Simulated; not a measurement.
# Random alloy of the zinc-blende GaAs-GaSb line, x = 0.5 (64 atoms), relaxed: mesh and functional compared

Which bonds does the relaxation leave, and how do the Kohn-Sham gap, forces and pressure change with k-mesh and functional?

Calculated with an electronic-structure code: Kohn-Sham DFT, PBE, PAW (set soft_2), plane waves; cutoff 420 eV, Γ point, fermi-dirac smearing of 0.025 eV.

In doubt: the hybrid run may have settled on a false gap or state (in some of the runs), so the values of those runs are not to be relied on.

**The cell**

The cell holds 64 atoms: 32 Ga, 16 Sb and 16 As. Cell: a = 11.960 Å, b = 11.960 Å, c = 11.960 Å, α = 90.0°, β = 90.0°, γ = 90.0°. It derives from GaAs (zinc-blende GaAs-GaSb) and GaSb, repeated 2×2×2. Zinc-blende GaAs-GaSb: 64 atoms, 16 of 32 As sites given to Sb at random, cell and internal coordinates interpolated linearly between the end members (Vegard's rule); not relaxed, displaced by a Gaussian of 0.02 Å. Lattice constants are starting values near those of PBE.

Cell and atoms were relaxed with PBE. The walk converged after 6 steps by the program's count, with a largest force component of 0.0148 eV/Å; it began at an r.m.s. force component of 0.48 eV/Å. The edges went from 11.960, 11.960, 11.960 to 12.018, 12.015, 12.109 Å, and the volume from 26.731 to 27.316 Å³ an atom (+2.2 %).

The input of the reference single point:

```yaml
crystal:
  lattice:
    - [12.01762, 0.09021, -0.02607]
    - [0.09021, 12.01432, 0.02566]
    - [-0.02607, 0.02566, 12.10915]
  atoms:
    - { symbol: Ga, position: [0.00235, 3.0e-05, 0.00161] }
    - { symbol: Sb, position: [0.13083, 0.12911, 0.12522] }
    - { symbol: Ga, position: [0.00937, 0.25798, 0.26086] }
    - { symbol: As, position: [0.12821, 0.38051, 0.3758] }
    [... 58 atom lines left out ...]
    - { symbol: Ga, position: [0.75616, 0.74142, 0.49349] }
    - { symbol: Sb, position: [0.87609, 0.87206, 0.62131] }
kpoints:
  mp_grid: { grid: [1, 1, 1] }
hamiltonian:
  xc: pbe
scf:
  occupations: { method: fermi_dirac, width: 0.025 }
output:
  forces: true
  stress: true
  populations: true
  dos:
    method: { smearing: { sigma: 0.08 } }
    de: 0.05
    projected: { site_lists: { As: [As], Ga: [Ga], Sb: [Sb] } }
  eigenvalues: true
  write_density: true
  write_potential: true
  volumetric_format: npy
```

**Bonds after relaxation**

Bonds by pair of elements; cutoffs follow the first minimum of g(r), held within bounds set by covalent radii, and pairs that aren't listed don't count as bonded:

| pair A-B | cutoff (Å) | bonds | mean length (Å) | spread (Å) | shortest (Å) | B about A | A about B |
| --- | --- | --- | --- | --- | --- | --- | --- |
| Ga-As | 2.98 | 64 | 2.54 | 0.02 | 2.49 | 2 | 4 |
| Ga-Sb | 3.12 | 64 | 2.69 | 0.018 | 2.63 | 2 | 4 |

How many atoms have how many bonded neighbours:

| element | mean | 4 |
| --- | --- | --- |
| As | 4 | 16 |
| Ga | 4 | 32 |
| Sb | 4 | 16 |

**Levels of theory**

Single points at the relaxed geometry:

| functional | k-mesh | Kohn-Sham gap (eV) | pressure (GPa) | r.m.s. force component (eV/Å) | SCF cycles | time |
| --- | --- | --- | --- | --- | --- | --- |
| PBE | 1×1×1 | 0.202 | 0.00 | 0.006 | 9 | 38 s |
| PBE | 2×2×2 | 0.109 † | -1.01 | 0.107 | 9 | 6.7 min |
| r2SCAN | 1×1×1 | 0.168 | -2.16 | 0.017 | 9 | 74 s |
| PBEsol | 1×1×1 | 0.200 | -2.45 | 0.009 | 8 | 35 s |

The gap is that between the highest filled and lowest empty Kohn-Sham level on the run's k-points; † or a dash marks runs with no clear gap, where levels at the Fermi energy are far from full or empty or nearly touch. Cutoffs: 420 eV for PBE and PBEsol; 500 eV for r2SCAN. Times come from shared hosts and are rough.

**Findings**

The Kohn-Sham gap is 0.20 eV with PBE on the 1×1×1 mesh, and the denser mesh shows no clear gap. On the reference's mesh the gap changes with r2SCAN by -0.03 eV and PBEsol by under 0.01 eV. Against the reference the pressure changes with r2SCAN by -2.2 GPa and PBEsol by -2.5 GPa; a negative change means a smaller volume than PBE would take. The denser mesh moves the energy by -85.1 meV/atom and the pressure by -1.01 GPa, so the reference mesh, on which the relaxation ran, isn't converged. On it the r.m.s. force component is 0.107 eV/Å against 0.006, so the geometry is at rest on the reference mesh alone.

Limits: 1 converged run is left out of the tables as doubtful: HSE06 on 1×1×1 (the hybrid may have settled on a false gap or state). All single points share the geometry relaxed with PBE. One random arrangement of the atoms on their sites. Spin–orbit coupling is left out, which matters for the levels of the heavy elements. In some runs the program notes that it cut back its work space to fit the memory limit.

Wall times in the study that this comes from, which may hold more runs than are used here (Ga2SbAs, 64 atoms), all on 4 threads of Arm Neoverse V2, shared host:

| run | level | k-mesh | cutoff | wall time |
| --- | --- | --- | --- | --- |
| SCF | PBE | 1×1×1 | 420 eV | 24 s |
| cell relaxation | PBE | 1×1×1 | 420 eV | 2.6 min |
| SCF and DOS | PBE | 1×1×1 | 420 eV | 38 s |
| SCF and DOS | PBE | 2×2×2 | 420 eV | 6.7 min |
| SCF and DOS | HSE06 | 1×1×1 | 420 eV | 48 min |
| SCF and DOS | r2SCAN | 1×1×1 | 500 eV | 74 s |
| SCF and DOS | PBEsol | 1×1×1 | 420 eV | 35 s |

[Logs are printed without paths, hosts, clocks, repeated set-up lines and the standing remarks that a program may print on its own settings, such as how far it seeks lower states.]

[Hosts, paths, dates, database ids (printed as entryN), source tags and the programs' standing remarks are cut or masked in the printed files.]
